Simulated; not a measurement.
# Simulated STM of Pt(110)-(1x3)-Ag surface alloy, part 3 of 3

Aim: Tersoff-Hamann images and vacuum spectra of Pt(110)-(1x3)-Ag surface alloy.

Plane-wave DFT, PBE, built-in PAW (the session's first sound run).

So far, work function, upper face (eV): step 2 (relaxation) 4.93.

## Step 3: Images and spectra (continued)

Level of this step: plane-wave DFT, PBE, built-in PAW; Tersoff-Hamann images.

Band density in the ca plane at fractional y = 0.000, with atoms of Pt and Ag within 0.2 Å of it.

Ten steps, logarithmic in the rise over the least value, from '0' (0.0 Å⁻³) to '9' (1.2 Å⁻³), each cell a mean:
```
01357999841478875237999864210000000000000000
01246777520246753114677753100000000000000000
00123332111112321111234331100000000000000000
00011111122211011222111110000000000000000000
00012221112211111222111110000000000000000000
01134554211123432111111111000000000000000000
01357888741256865310134432100000000000000000
02468999962478888521257643100000000000000000
02368999851377877520256543100000000000000000
01246777520135763210022222100000000000000000
00123332111112321111111111000000000000000000
00011111122211011222111110000000000000000000
00011211122211111221112211000000000000000000
00134554311124432102455542100000000000000000
01247888731357864126888753200000000000000000
01358999852578886337999864210000000000000000
01357999841468876226998864200000000000000000
01246777520246753113566642100000000000000000
00123332111112321111122221000000000000000000
00011111122211011222111110000000000000000000
00012211112211111222111110000000000000000000
00134554210124432111234432100000000000000000
01247888731357864215787753100000000000000000
01358999852478886337999864210000000000000000
```
Columns run along c (16.0 Å, from fractional 0.27 to 0.97 of the cell), rows up along a (11.8 Å). Atoms in or near the plane, at fractional coordinates: Pt at (0.37, 0.00), Pt at (0.37, 0.33), Pt at (0.37, 0.67), Pt at (0.49, 0.00), Pt at (0.49, 0.33), Pt at (0.50, 0.67), Pt at (0.61, 0.99), Pt at (0.61, 0.34), Ag at (0.63, 0.67).

By hand: a state at energy E under a flat barrier decays with κ = 0.512 √(barrier in eV) Å⁻¹. For the window at +0.05 V the mean barrier is 4.93 − (+0.03) = 4.91 eV, so κ = 1.13 Å⁻¹ for states at the zone centre; the fit gives 1.15 Å⁻¹. The two agree.

Over the biases and setpoints the corrugation runs from 0.28 to 1.0 Å.

## Step 4: A changed input

A run with a changed input: it repeats the earlier run that gave the images with kpoints.mp_grid.grid from [6, 22, 1] to [2, 6, 1]; its output block differs too.

input.yaml

```yaml
crystal:
  lattice:
    - [11.76, 0.0, 0.0]
    - [0.0, 2.7718585823, 0.0]
    - [0.0, 0.0, 22.9877171645]
  atoms:
    - { symbol: Pt, position: [1.7e-09, 0.0, 0.3697626841] }
    - { symbol: Pt, position: [0.3333333317, 0.0, 0.3697626841] }
    - { symbol: Pt, position: [0.6666666667, 0.0, 0.3697626841] }
    - { symbol: Pt, position: [0.1666666667, 0.5, 0.4300526764] }
    - { symbol: Pt, position: [0.5000000017, 0.5, 0.4300526764] }
    - { symbol: Pt, position: [0.8333333317, 0.5, 0.4300526764] }
    - { symbol: Pt, position: [0.0003340064, 0.0, 0.4913588063] }
    - { symbol: Pt, position: [0.3329993269, 0.0, 0.4913588063] }
    - { symbol: Pt, position: [0.6666666667, 0.0, 0.4950526458] }
    - { symbol: Pt, position: [0.1666666667, 0.5, 0.5596089645] }
    - { symbol: Pt, position: [0.5069049267, 0.5, 0.5581907154] }
    - { symbol: Pt, position: [0.8264284067, 0.5, 0.5581907154] }
    - { symbol: Pt, position: [-0.0057901894, 0.0, 0.6098689704] }
    - { symbol: Pt, position: [0.3391235227, 0.0, 0.6098689704] }
    - { symbol: Ag, position: [0.6666666667, 0.0, 0.6272975446] }
kpoints:
  mp_grid: { grid: [2, 6, 1] }
hamiltonian:
  xc: pbe
scf:
  occupations: { method: fermi_dirac, width: 0.05 }
  convergence: { dr2_threshold: 1.0e-09 }
  n_extra_bands: 30
efield:
  axis: 3
  dipole_correction: true
  ramp_position: 0.97
  ramp_width: 0.06
output:
  band_densities: [{ e_range: [-0.4, 0] }, { e_range: [0, 0.4] }]
  write_potential: true
  write_density: true
  volumetric_format: npy
```

Run with:

```bash
$ dft run input.yaml --threads 4 --pin off --max-ram 6144MiB --backend cpu --events-out ev --progress --plain --runs-dir out
```

Numbers of over 12 decimals in the logs are rounded to 6 here.

The program printed:

```text
[...]
Crystal: 15 atoms, lattice volume = 749.332 Å³
Basis set: ecut = 420 eV, 14683 PW (Γ)
Bands: 166, of which v1, the nominal top of the filled ones, is band 136 counted from 1 (135 counted from 0)
Symmetry: 4 space group operations
[...]
k-points: 8 of 12
[...]
SCF iter   1: F=—  HF=-182906.113483 eV  |F-HF|=—  |Δ(HF+E_count)|=         —  Δρ=9.05e-3  dr2=3.77e0  ethr=1.77e-3  p=0.050 e·Å  D=1.21e-2 V/Å  ΔV_dip=-0.28 eV  dr2_dipole=6.58e-1  V_vac-E_F(+/−)=4.73/5.01 eV  ⟨swp⟩=7.6  Hψ=5438  notcnv=0  defer=72
[...]
SCF iter  14: F=-182906.010283 eV  HF=-182906.010283 eV  |F-HF|=1.57e-9  |Δ(HF+E_count)|=   1.50e-8  Δρ=2.07e-7  dr2=7.15e-10  ethr=1.00e-12  p=0.076 e·Å  D=1.83e-2 V/Å  ΔV_dip=-0.42 eV  dr2_dipole=3.09e-12  V_vac-E_F(+/−)=4.92/5.34 eV  ⟨swp⟩=15.9  Hψ=5225  notcnv=0
SCF 1 converged in 14 iterations: F = -182906.010283 eV  dr2 = 7.15e-10
[...]
SCF converged after 14 iterations
Free energy (F): -182906.010283 eV
[...]
Internal energy: -182905.818018 eV  (E = F + TS)
E sigma→0 (E₀):  -182905.914151 eV
Entropy (-TS):   -0.192266 eV (-12.818 meV/atom)
Fermi energy:    3.343430 eV
Dipole field:    D = 0.018310 V/Å  (p = 0.075825 e·Å, saw-weighted, corrected)
Work function:   Φ+ = 4.9196 eV   Φ− = 5.3405 eV
[...]
--- Band table (eV; the first three rows and the last of 8) ---
  k-point 0: bands = [... 132 lower, 3.1128, 3.1579, 3.2016, 3.2892, 3.3203, 3.3413, 3.3693, 3.4485, ... 26 higher]
  k-point 1: bands = [... 132 lower, 2.8460, 2.8899, 2.9059, 3.0974, 3.1833, 3.2487, 3.4005, 3.4881, ... 26 higher]
  k-point 2: bands = [... 132 lower, 3.0585, 3.1131, 3.1288, 3.1834, 3.2343, 3.5570, 3.6035, 4.3379, ... 26 higher]
  k-point 7: bands = [... 132 lower, 3.6184, 3.6564, 3.6759, 4.6937, 5.0072, 5.4565, 5.4656, 5.5253, ... 26 higher]
--- Band densities, each state counted as filled ---
  window                                       electrons  max residual (eV)  cut levels
  e_range: [-0.4, 0]                            9.166667             3.0e-6           0
  e_range: [0, 0.4]                             8.833333             3.1e-5           0
```

Elapsed: 35 s, on 4 threads of Arm Neoverse V2, shared host; peak memory 2.8 GiB; 2.2 min of CPU time.

| quantity | this run | earlier run | difference |
| --- | --- | --- | --- |
| work function, upper face (eV) | 4.920 | 4.933 | -0.014 |
| work function, lower face (eV) | 5.341 | 5.351 | -0.010 |
| dipole along the normal (e·Å) | 0.07582 | 0.07519 | 6.3e-4 |
| decay constant at -0.4 V (Å⁻¹) | 1.171 | 1.169 | 0.0012 |
| corrugation at -0.4 V, setpoint from 3 Å (Å) | 0.6311 | 0.5097 | 0.12 |
| decay constant at +0.4 V (Å⁻¹) | 1.172 | 1.159 | 0.013 |
| corrugation at +0.4 V, setpoint from 3 Å (Å) | 0.3374 | 0.5301 | -0.19 |

What moves beyond 0.01 in its unit (for the dipole 0.5 % and 5e-5 e·Å, for corrugations under 0.1 Å a tenth of their size): corrugation at +0.4 V, setpoint from 3 Å (-0.193 Å), corrugation at -0.4 V, setpoint from 3 Å (+0.121 Å), dipole along the normal (+0.000634 e·Å), work function, upper face (-0.0136 eV) and decay constant at +0.4 V (+0.0127 Å⁻¹), among others.

The change shows in the results, which are not taken further.

## Step 5: The same run with other settings

An input spoilt on purpose, to show how the run answers: it repeats the earlier run that gave the images with efield.axis from 3 to 2, and scf.max_iter set to 50; its output block differs too.

input.yaml, as its differences from that of step 4:

```diff
@@ -22,3 +22,3 @@
 kpoints:
-  mp_grid: { grid: [2, 6, 1] }
+  mp_grid: { grid: [6, 22, 1] }
 hamiltonian:
@@ -29,4 +29,5 @@
   n_extra_bands: 30
+  max_iter: 50
 efield:
-  axis: 3
+  axis: 2
   dipole_correction: true
```

The program printed:

```text
scf.n_extra_bands = 30 over 136 filled bands (N_el = 271.0): the run solves 166 bands
Engine: dft, aarch64-unknown-linux-gnu
Pseudopotentials: kind: paw
Pseudopotential: Pt, paw, valence charge 18, recommended cutoff 420 eV (normal), Pt.paw
Pseudopotential: Ag, paw, valence charge 19, recommended cutoff 420 eV (normal), Ag.paw
Functional definition: PBE
  parameter kappa = 0.804
  parameter beta = 0.066725
  exchange = pbe_x(kappa = kappa, mu = beta*pi^2/3)
  correlation = pbe_c(beta = beta)
Crystal: 15 atoms, lattice volume = 749.332 Å³
Basis set: ecut = 420 eV, 14683 PW (Γ)
Bands: 166, of which v1, the nominal top of the filled ones, is band 136 counted from 1 (135 counted from 0)
Symmetry: 2 space group operations
k-points: 48 of 132 (time reversal used)
Non-local potential: Pt, projectors of the file, l = 0: 3, l = 1: 2, l = 2: 2, l = 3: 1
Non-local potential: Ag, projectors of the file, l = 0: 3, l = 1: 2, l = 2: 2, l = 3: 1
PAW form: soft (Blöchl's): semilocal exchange-correlation on the pseudo side does not see the compensation charge
PAW one-centre angular grid: Pt, 590 points (default); XC on 64 Gauss nodes
PAW one-centre angular grid: Ag, 590 points (default); XC on 64 Gauss nodes
Initial density: superposition of atomic densities (neutral atoms: chi_scale 0, normalization atom), corrected by the library's trained network
Initial wavefunctions: pseudopotential atomic-orbital guess
Functional: x = pbe(κ = 0.804, μ = 0.219515), c = pbe(β = 0.066725)
Error: efield: ion 0 (Pt) at fractional coordinate 0.0000 along the field axis lies inside the sawtooth ramp with 2 of the planes that the density is read on at each end, [0.8700, 0.1300] — the ramp must sit in vacuum (an ion there feels the fictitious reversed slope); set or move the ramp (efield.ramp_position / ramp_width) or move the geometry
```

Run time: 0.57 s. Hardware: 4 threads; peak memory 2.2 GiB.

The input was rejected at the start.

The program's message: “Error: efield: ion 0 (Pt) at fractional coordinate 0.0000 along the field axis lies inside the sawtooth ramp with 2 of the planes that the density is read on at each end, [0.8700, 0.1300] — the ramp m …”

The fault put into the input: the field along an axis without vacuum.

## Step 6: What came out

```json
{
  "work function": "4.93 eV",
  "filled states, sample bias -0.05 V, setpoint the mean density at 3 Å": "corrugation 0.59 Å, highest over Pt",
  "filled states, sample bias -0.05 V, setpoint the mean density at 4.5 Å": "corrugation 0.37 Å, highest over Pt",
  "filled states, sample bias -0.4 V, setpoint the mean density at 3 Å": "corrugation 0.51 Å, highest over Pt",
  "filled states, sample bias -0.4 V, setpoint the mean density at 4.5 Å": "corrugation 0.28 Å, highest over Ag",
  "filled states, sample bias -1.2 V, setpoint the mean density at 3 Å": "corrugation 0.53 Å, highest over Ag",
  "filled states, sample bias -1.2 V, setpoint the mean density at 4.5 Å": "corrugation 0.32 Å, highest over Ag",
  "empty states, sample bias +0.05 V, setpoint the mean density at 3 Å": "corrugation 1.0 Å, highest over Ag",
  "empty states, sample bias +0.05 V, setpoint the mean density at 4.5 Å": "corrugation 0.73 Å, highest over Ag",
  "empty states, sample bias +0.4 V, setpoint the mean density at 3 Å": "corrugation 0.53 Å, highest over Ag",
  "empty states, sample bias +0.4 V, setpoint the mean density at 4.5 Å": "corrugation 0.32 Å, highest over Ag",
  "empty states, sample bias +1.2 V, setpoint the mean density at 3 Å": "corrugation 0.73 Å, highest over Ag",
  "empty states, sample bias +1.2 V, setpoint the mean density at 4.5 Å": "corrugation 0.53 Å, highest over Ag"
}
```

The bright spots lie over Pt or, by bias and height, over Ag in the filled states and over Ag in the empty states, with corrugations from 0.28 to 1.0 Å. Between 3 and 5 Å the density falls as exp(−2κz) with κ from 1.14 to 1.22 Å⁻¹, so the current drops by a factor of 9.9 to 11 per ångström. Windows of 0.1 eV or less hold few states of the mesh, so their images are sensitive to sampling. The Tersoff-Hamann model takes an s-wave tip and leaves out forces between tip and sample. The in-plane cell was held at the value typed in, not relaxed. Spin-orbit coupling is left out, which matters for the bands of elements this heavy.

[Logs are printed without paths, hosts, clocks, repeated set-up lines and the standing remarks that a program may print on its own settings, such as how far it seeks lower states.]

[Hosts, paths, dates, database ids (printed as entryN), source tags and the programs' standing remarks are cut or masked in the printed files.]
